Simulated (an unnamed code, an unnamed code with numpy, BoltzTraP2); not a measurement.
# Ba2SeO (invented, alpha-NaFeO2 type): polar coupling, polarons and model mobilities

Estimate the carrier mobilities of Ba2SeO (invented, alpha-NaFeO2 type) from masses, dielectric constants, phonons and deformation potentials. The cell was relaxed beforehand at this level; its volume lies 1.1 % over that of the starting entry.

Method: DFT PBE, scalar-relativistic, plane waves, PAW, in the unnamed code.

### 1. The structure

The structure is trigonal, space group R-3m (No. 166). The conventional cell has a = 4.281 Å, b = 4.281 Å, c = 21.472 Å, α = 90.00°, β = 90.00°, γ = 120.00°. Nearest to O lie 6 Ba at 2.90 Å. Se has 6 Ba at 3.22 Å nearest. Ba has 3 O at 2.90 Å and 3 Se at 3.22 Å nearest. Farther neighbours and most contacts between anions are not listed.

### 2. Tight relaxation

The runs that follow take small differences, which need a base closer to rest than an ordinary relaxation gives.

input.yaml reads:

```yaml
crystal:
  lattice:
    - [2.1405855767, 1.2358676589, 7.1574698824]
    - [-2.1405855767, 1.2358676589, 7.1574698824]
    - [0.0, -2.4717353178, 7.1574698824]
  atoms:
    - { symbol: O, position: [1.0, 0.0, 0.0] }
    - { symbol: Se, position: [0.5, 0.5, 0.5] }
    - { symbol: Ba, position: [0.263099385, 0.263099385, 0.263099385] }
    - { symbol: Ba, position: [0.736900615, 0.736900615, 0.736900615] }
kpoints:
  mp_grid: { grid: [9, 9, 9] }
hamiltonian:
  xc: pbe
scf:
  occupations: { method: fixed }
output:
  forces: true
  stress: true
  eigenvalues: true
relax:
  adjacent_minimum: "off"
  f_tol: 0.001
  max_steps: 60
  cell: { stress_tol: 0.01 }
```

Run with:

```sh
$ dft run input.yaml --threads 2 --pin off --max-ram 5120MiB --backend cpu --events-out ev --progress --plain --runs-dir out
```

Numbers of over 12 decimals in the logs are rounded to 6 here.

Output:

```text
[...]
cell:  # Å, volume = 113.6070 Å³
    - [2.140677, 1.235921, 7.156687]
    - [-2.140677, 1.235921, 7.156687]
    - [0, -2.471841, 7.156687]
  atoms:
    - { symbol: O, position: [1.000000, -1.1102230246251565e-16, -5.551115123125783e-17] }
    - { symbol: Se, position: [0.500000, 0.500000, 0.500000] }
    - { symbol: Ba, position: [0.263085, 0.263085, 0.263085] }
    - { symbol: Ba, position: [0.736915, 0.736915, 0.736915] }
[key lines of the parts left out:]
SCF converged after 9 iterations
Free energy (F): -17941.850248 eV
Fermi energy:    7.544706 eV
P = ⅓ Tr σ = -0.0016 GPa (-0.016 kbar)
```

Run time: 18 s. Hardware: 2 threads of Intel Xeon 6975P-C (Granite Rapids), shared host; peak memory 0.62 GiB.

Little changed from the start: no atom moved by 0.005 Å and no cell edge by 0.1 %.

This step gave:

* free energy: -17941.8502 eV
* pressure: -0.001617 GPa
* energy per atom: -4485.4626 eV
* volume per atom: 28.40 Å³
* VBM k: 0, 0, 0
* CBM k: 0.1111, -0.4444, -0.4444
* gap on the ground-state mesh: 1.824 eV
* direct gap on the ground-state mesh: 2.051 eV

### 3. Curvature at the band edges

The curvature is taken from levels at small steps around each extremum, in 13 directions and at two step lengths.

input.yaml reads:

```yaml
crystal:
  lattice:
    - [2.1406771205, 1.2359205117, 7.15668661]
    - [-2.1406771205, 1.2359205117, 7.15668661]
    - [0.0, -2.4718410235, 7.15668661]
  atoms:
    - { symbol: O, position: [1.0, 0.0, 0.0] }
    - { symbol: Se, position: [0.5, 0.5, 0.5] }
    - { symbol: Ba, position: [0.2630849788, 0.2630849788, 0.2630849788] }
    - { symbol: Ba, position: [0.7369150212, 0.7369150212, 0.7369150212] }
kpoints:
  mp_grid: { grid: [9, 9, 9] }
hamiltonian:
  xc: pbe
scf:
  occupations: { method: gaussian, width: 0.01 }
  n_extra_bands: 10
output:
  eigenvalues: true
  eigenstates:
    kpoints:
      - [0.0, -0.5, -0.5]
      - [0.002725595, -0.502725595, -0.5]
      - [0.001573623, -0.498426377, -0.503147246]
      - [0.009112176, -0.490887824, -0.490887824]
      - [0.003040006, -0.500814567, -0.502225439]
      - [0.000814567, -0.503040006, -0.497774561]
      - [0.008370568, -0.495484005, -0.493556718]
      - [-0.004515995, -0.508370568, -0.506443282]
      [... 151 more points cut here ...]
checkpoint:
  read: start.run
  write: ck
  compress: false
  write_wavefunctions: false
  write_every: 100000
```

Output:

```text
Warning: checkpoint.read: basis.xc_grid differs: saved 2, current 1 (points along each axis for each point of the dense box; where the key is left out runs that use forces, runs that use the stress, dielectric runs by a finite field, finite-displacement phonons, runs of phonons.displacement_patterns under a GGA or a meta-GGA, phonons by method: dfpt, dielectric runs by the response, runs on support functions, runs on [...]
[...]
--- Band table (eV; the first three rows and the last of 85) ---
  k-point 0: bands = [... 17 lower, 6.0793, 7.0897, 7.5447, 7.5447, 10.3759, 11.3459, 11.3459, 11.4104, ... 6 higher]
  k-point 1: bands = [... 17 lower, 6.1784, 6.9341, 7.2031, 7.4711, 10.6828, 11.0663, 11.6007, 11.7387, ... 6 higher]
  k-point 2: bands = [... 17 lower, 6.2683, 6.6825, 6.8743, 7.3113, 10.6038, 11.2541, 11.8620, 12.2387, ... 6 higher]
  k-point 84: bands = [... 17 lower, 6.2092, 6.5512, 7.1767, 7.3125, 10.3907, 11.5768, 11.9257, 11.9973, ... 6 higher]
[key lines of the parts left out:]
SCF converged after 7 iterations
Free energy (F): -17941.850283 eV
Fermi energy:    8.456876 eV
```

Elapsed: 8.8 s, on 2 threads; peak memory 0.62 GiB; 17 s of CPU time.

Numbers from this step:

* free energy: -17941.8503 eV
* gap: 1.789 eV
* least direct gap at the extrema: 2.015 eV

Principal masses from central differences at 0.008 and 0.03 1/Å; none where several bands meet, where no mass tensor could be fitted or where the gap at the point is too small for a parabola. Band extrema:

| band | point | k1 | k2 | k3 | valleys in the zone | degeneracy | E - E_VBM (eV) | direct gap there (eV) | m1 (m_e) | m2 (m_e) | m3 (m_e) | DOS mass of one valley (m_e) | conductivity mass (m_e) | non-parabolicity (1/eV) |
| --- | --- | --- | --- | --- | --- | --- | --- | --- | --- | --- | --- | --- | --- | --- |
| conduction | F | 0 | -0.5 | -0.5 | 3 | 1 | 1.789 | 2.015 | 0.319 | 0.395 | 1.41 | 0.562 | 0.47 | - |
| valence | Γ | 0 | 0 | 0 | 1 | 2 | 0 | 2.831 | - | - | - | - | - | - |
| valence | F | 0 | -0.5 | -0.5 | 3 | 1 | -0.2262 | 2.015 | - | - | - | - | - | - |

The refined gap is 1.789 eV, 35 meV under the value on the ground-state mesh, which misses an extremum. Spin–orbit coupling is left out, and with these heavy atoms it can move the edges and change the masses.

### 4. Deformation potentials

Levels of different cells share no zero. Differences between bands need none; single edges are taken against a deep semicore band.

This step: DFT PBE, scalar-relativistic, plane waves, PAW (unnamed code with numpy post-processing).

Numbers from this step:

```yaml
modulus_for_uniform_scaling_voigt: 46.6 GPa
conduction_volume_potential: 1.674 eV, from the deepest semicore band
valence_volume_potential: -0.092 eV, from the deepest semicore band
longitudinal_constants: 64.2, 64.2, 80.9 GPa, along x, y and z of the run's Cartesian frame, ions relaxed
effective_acoustic_potentials: 1.97, 1.96 eV, electrons and holes, as the scattering model takes them: the volume part, with a shear part where a uniaxial potential or b and d were obtained; below cubic symmetry the r.m.s. over the strain directions that were run, each counted once
bulk_modulus: 46.6 GPa
volume_deformation_potential_of_the_gap: 1.766 eV, dE_gap/dlnV
pressure_coefficient_of_the_gap: -39.5 meV/GPa
```

Central differences at +-0.005; hydro per unit volume strain; mean over a degenerate set; potential at the nuclei: smooth potential under a Gaussian of 0.2 Å, mean over atoms; neither reference gives absolute potentials. Deformation, by row:

| strain | band | point | kx (Å⁻¹) | ky (Å⁻¹) | kz (Å⁻¹) | dE/d(strain), from the electrostatic potential at the nuclei (eV) | the same from the deepest semicore band (eV) | lowest branch less the mean (eV) | highest branch less the mean (eV) |
| --- | --- | --- | --- | --- | --- | --- | --- | --- | --- |
| hydro | conduction | F | 0.734 | 0.424 | -0.293 | - | 1.674 | - | - |
| hydro | valence | Γ | 0 | 0 | 0 | - | -0.092 | 0 | 0 |
| xx | conduction | F | 0.734 | 0.424 | -0.293 | - | 3.376 | - | - |
| xx | conduction | F | 0 | -0.847 | -0.293 | - | 0.568 | - | - |
| xx | valence | Γ | 0 | 0 | 0 | - | -0.831 | -2.263 | 2.263 |
| zz | conduction | F | 0.734 | 0.424 | -0.293 | - | 0.165 | - | - |
| zz | valence | Γ | 0 | 0 | 0 | - | 1.362 | 0 | 0 |

One per cent more volume, by uniform scaling, moves the gap of 1.79 eV by +18 meV.

### 5. Linear response at Γ

The response to fields and displacements at Γ gives ε∞, the Born charges and the optical modes.

This step: DFT PBE, scalar-relativistic, plane waves, PAW (unnamed code).

input.yaml, the sections that differ from step 3:

```yaml
scf:
  occupations: { method: fixed }
output:
  eigenvalues: true
phonons:
  method: dfpt
  dielectric: true
  rigid_motions: translations
# crystal, kpoints, hamiltonian: as in step 3
# checkpoint: removed
```

Output:

```text
[...]
Crystal: 4 atoms, lattice volume = 113.607 Å³
Basis set: ecut = 420 eV, 2201 PW (Γ), exchange–correlation on 108×108×108 points (8 copies of the dense FFT grid, shifted against one another)
Bands: 26, of which v1, the nominal top of the filled ones, is band 21 counted from 1 (20 counted from 0)
Symmetry: 12 space group operations
k-points: 205 of 729 (irreducible under 2 space group operations, time reversal used)
[...]
optical modes at Γ + LO–TO along q̂ = [1.0000, 0.0000, 0.0000]:
      ω (cm⁻¹)  modes    IR ((D/Å)²/amu)
[...]
optical modes at Γ + LO–TO along q̂ = [0.0000, 1.0000, 0.0000]:
      ω (cm⁻¹)  modes    IR ((D/Å)²/amu)
[...]
optical modes at Γ + LO–TO along q̂ = [0.0000, 0.0000, 1.0000]:
      ω (cm⁻¹)  modes    IR ((D/Å)²/amu)
[...]
120.05      2             0.3576
        137.25      1             0.0000
        180.42      1             1.8270
        313.56      1            15.3935
[key lines of the parts left out:]
SCF converged after 10 iterations
Free energy (F): -17941.850248 eV
Fermi energy:    7.544705 eV
```

The job ended after 5.5 min (2 threads; peak memory 3.1 GiB; 11 min of CPU time).

This step gave:

* free energy: -17941.8502 eV
* point group: -3m

ε∞:

```
5.09 0.00 0.00
0.00 5.09 0.00
0.00 0.00 5.10
```

ε₀ (ions relaxed, fixed cell):

```
95.70  0.00  0.00
 0.00 95.70  0.00
 0.00  0.00 23.51
```

Born charge (rows field, columns displacement) (e), principal values of the symmetric part by kind of site:

| atom | atoms with these values | low | middle | high | mean |
| --- | --- | --- | --- | --- | --- |
| O1 | 1 | -2.98 | -2.89 | -2.89 | -2.92 |
| Se2 | 1 | -2.54 | -2.44 | -2.44 | -2.48 |
| Ba3 | 2 | 2.67 | 2.67 | 2.76 | 2.70 |

In full for Ba3:

```
2.67 0.00 0.00
0.00 2.67 0.00
0.00 0.00 2.76
```

No LO-TO term; unit eigenvectors of the mass-weighted matrix. Modes at Γ, with each element's share of the kinetic energy:

| mode | frequency (cm⁻¹) | symmetry | O % | Se % | Ba % |
| --- | --- | --- | --- | --- | --- |
| 1 | 0.0 | - | 4 | 21 | 74 |
| 2 | 0.0 | - | 4 | 21 | 74 |
| 3 | 0.0 | - | 4 | 21 | 74 |
| 4 | 57.6 | - | 66 | 17 | 17 |
| 5 | 57.6 | - | 66 | 17 | 17 |
| 6 | 59.0 | - | 0 | 0 | 100 |
| 7 | 59.0 | - | 0 | 0 | 100 |
| 8 | 112.6 | A2u | 17 | 58 | 26 |
| 9 | 120.1 | Eu | 30 | 62 | 8 |
| 10 | 120.1 | Eu | 30 | 62 | 8 |
| 11 | 137.2 | A1g | 0 | 0 | 100 |
| 12 | 234.1 | A2u | 79 | 21 | 0 |

Displacements in mode 4 (57.6 cm⁻¹), the largest set to 1:
```
O1   0.00  1.00  0.00
Se2  0.00  0.23  0.00
Ba3  0.00 -0.12  0.00
Ba4  0.00 -0.12  0.00
```

Displacements in mode 9 (120.1 cm⁻¹), the largest set to 1:
```
O1   0.00 -1.00  0.00
Se2  0.00  0.64  0.00
Ba3  0.00 -0.13  0.00
Ba4  0.00 -0.13  0.00
```

The ions raise the dielectric constant from 5.09 to 71.6, as means over the axes. At Γ itself the modes leave out the LO-TO term; with it the longitudinal polar modes lie above their transverse partners.

### 6. Models fed with these numbers

The masses and dielectric data now enter closed formulas: Feynman's polaron for polar coupling, and, with the potentials and the stiffness, relaxation times for acoustic, polar and impurity scattering.

This step: DFT PBE, scalar-relativistic, plane waves, PAW (unnamed code with numpy post-processing).

Numbers from this step:

```
electron hydrogenic level : 1.25 meV, effective-mass donor or acceptor, conductivity mass and static constant
electron bohr radius      : 80.6 Å
hole hydrogenic level     : 2.71 meV, effective-mass donor or acceptor, conductivity mass and static constant
hole bohr radius          : 37.1 Å
Wannier exciton binding   : 169, 0.854 meV, with eps_inf and with eps_static
```

Parabolic valleys; elastic rates added, polar scattering with in-scattering (Rode's ladder). Electrons at 300 K, model:

| n = N_ionised (cm^-3) | mobility (cm²/Vs) | \|S\| (uV/K) | conductivity (S/cm) | power factor (uW/cm K²) |
| --- | --- | --- | --- | --- |
| 1.00e15 | 33.2 | 1080 | 0.00531 | 0.0062 |
| 1.00e16 | 33.2 | 882 | 0.0531 | 0.0413 |
| 1.00e17 | 33.1 | 684 | 0.531 | 0.248 |
| 1.00e18 | 32.9 | 486 | 5.26 | 1.24 |
| 1.00e19 | 31.4 | 295 | 50.4 | 4.39 |
| 1.00e20 | 31.6 | 136 | 506 | 9.38 |

Isotropic Froehlich model, one effective LO mode; binding, v, w, mass and radius near 0 K, while the mobility takes v and w at 300 K. Polarons, by row:

| carrier | Froehlich alpha | alpha hw (meV) | Feynman binding energy (meV) | v | w | model mass v²/w² (band masses) | radius (Å) | Hellwarth mobility at 300 K (cm²/Vs) |
| --- | --- | --- | --- | --- | --- | --- | --- | --- |
| electron | 2.8 | 90.9 | 95.1 | 3.34 | 2.54 | 1.73 | 21.1 | 15.8 |
| hole | 4.17 | 136 | 146 | 3.69 | 2.27 | 2.64 | 11.1 | 3.42 |

300 K, model. Table of mobility, electron, mobility by carriers:

| carriers (cm^-3) | mobility, electron, mobility (cm²/Vs) |
| --- | --- |
| 1.0e15 | 33.2 |
| 1.0e16 | 33.2 |
| 1.0e17 | 33.1 |
| 1.0e18 | 32.9 |
| 1.0e19 | 31.4 |
| 1.0e20 | 31.6 |

Models at n = N_ionised = 1e16 cm^-3; no intervalley or optical deformation scattering. Table of electron mobility by temperature; values in cm²/Vs:

| temperature (K) | Hellwarth polaron | acoustic | polar optical | impurity | total |
| --- | --- | --- | --- | --- | --- |
| 100 | 101 | 28800 | 636 | 3.5e5 | 617 |
| 150 | 38.1 | 15700 | 152 | 5.8e5 | 150 |
| 200 | 24.2 | 10200 | 71.1 | 8.4e5 | 70.5 |
| 300 | 15.8 | 5550 | 33.4 | 1.4e6 | 33.2 |
| 400 | 12.8 | 3600 | 23.4 | 2.1e6 | 23.3 |
| 500 | 11.3 | 2580 | 19.2 | 2.8e6 | 19 |
| 700 | 9.59 | 1560 | 15.2 | 4.3e6 | 15 |

Models at n = N_ionised = 1e16 cm^-3; no intervalley or optical deformation scattering. Table of hole mobility, Hellwarth polaron by temperature:

| temperature (K) | hole mobility, Hellwarth polaron (cm²/Vs) |
| --- | --- |
| 100 | 21.2 |
| 150 | 7.91 |
| 200 | 5.05 |
| 300 | 3.42 |
| 400 | 2.89 |
| 500 | 2.63 |
| 700 | 2.34 |

Formulas: α = (e²/4πε₀ħ)(1/ε∞ − 1/ε₀)√(m/2ħω) with the density-of-states mass of one valley; Feynman's variational v and w at temperature (Ōsaka), with Hellwarth's mobility on the conductivity mass; acoustic rate ∝ D² kT g(E)/C; Brooks–Herring impurities; elastic rates added at each energy, and the polar term solved with its in-scattering on Rode's ladder of energies E ± ħω; hydrogenic level 13.6 eV · m/ε₀² on the conductivity mass. The relaxation-time rows were computed again from the same inputs, since a first pass had left out the in-scattering and read low.

The models took:

| Quantity | Value |
| --- | --- |
| masses from | DFT PBE, scalar-relativistic, plane waves, PAW  |
| coupling from | DFT PBE, scalar-relativistic, plane waves, PAW  |
| ε∞ | 5.092  |
| ε static | 71.64  |
| LO energy | 32.51 meV, effective (Hellwarth-Biaggio B) |
| longitudinal modulus | 69.8 GPa |
| potential reference | deepest semicore band  |
| electron DOS mass | 0.562 m_e, one valley and band |
| electron conductivity mass | 0.47 m_e |
| electron valleys or bands | 3  |
| electron deformation potential | 1.97 eV (0.5 at least) |
| hole DOS mass | 1.25 m_e, one valley and band |
| hole conductivity mass | 1.02 m_e |
| hole valleys or bands | 2  |

### 7. Results

```
electron polaron                           : α = 2.8, binding 95.1 meV, Hellwarth mobility (polar modes) 15.8 cm²/Vs at 300 K
hole polaron                               : α = 4.17, binding 146 meV, Hellwarth mobility (polar modes) 3.42 cm²/Vs at 300 K
electron mobility, model, 300 K, 1e17 cm⁻³ : 33.1 cm²/Vs
electron hydrogenic level                  : 1.25 meV, effective-mass donor or acceptor, conductivity mass and static constant
electron bohr radius                       : 80.6 Å
hole hydrogenic level                      : 2.71 meV, effective-mass donor or acceptor, conductivity mass and static constant
hole bohr radius                           : 37.1 Å
Wannier exciton binding                    : 169, 0.854 meV, with eps_inf and with eps_static
```

**Reading.** The relaxation-time mobilities include in-scattering, computed again from the inputs after a first pass without it. Both carriers couple with intermediate strength, and form large polarons of raised mass. No relaxation-time mobility is given for the hole: its polar coupling is too strong for a scattering picture. The continuum model cannot tell whether a carrier traps itself on a few atoms, as holes do in many halides and oxides. Two models stand side by side: the polaron model dresses the carrier and counts polar modes alone, while the relaxation-time model keeps the bare mass and adds acoustic and impurity scattering, so their mobilities need not agree. Hellwarth's formula also reads low where kT is well under the phonon energy, by about 3kT/2ħω. For electrons at 300 K and 1e16 cm⁻³ the polar optical scattering limits the model's mobility. The masses differ strongly by direction, which one averaged mobility hides. These are closed-form models on parabolic, isotropic bands, good for trends. They leave out intervalley, optical deformation and piezoelectric scattering, so where polar coupling is weak the mobilities can be several times too high, for holes up to ten times. Semilocal functionals usually give gaps that are too small, and light masses that are too light along with them. Spin–orbit coupling is left out, which can shift and split bands of the heavier elements. The structure was built on a prototype and is not known to exist; its stability against other structures was not tested. Below cubic symmetry pressure strains the axes unequally, so the pressure coefficient is built from the potentials along the axes and differs from −a/B.

[Launcher and loader lines and one remark on files are left out of these logs.]

[Logs are printed without paths, hosts, clocks, repeated set-up lines and the standing remarks that a program may print on its own settings, such as how far it seeks lower states.]

[Hosts, paths, dates, database ids (printed as entryN), source tags and the programs' standing remarks are cut or masked in the printed files.]
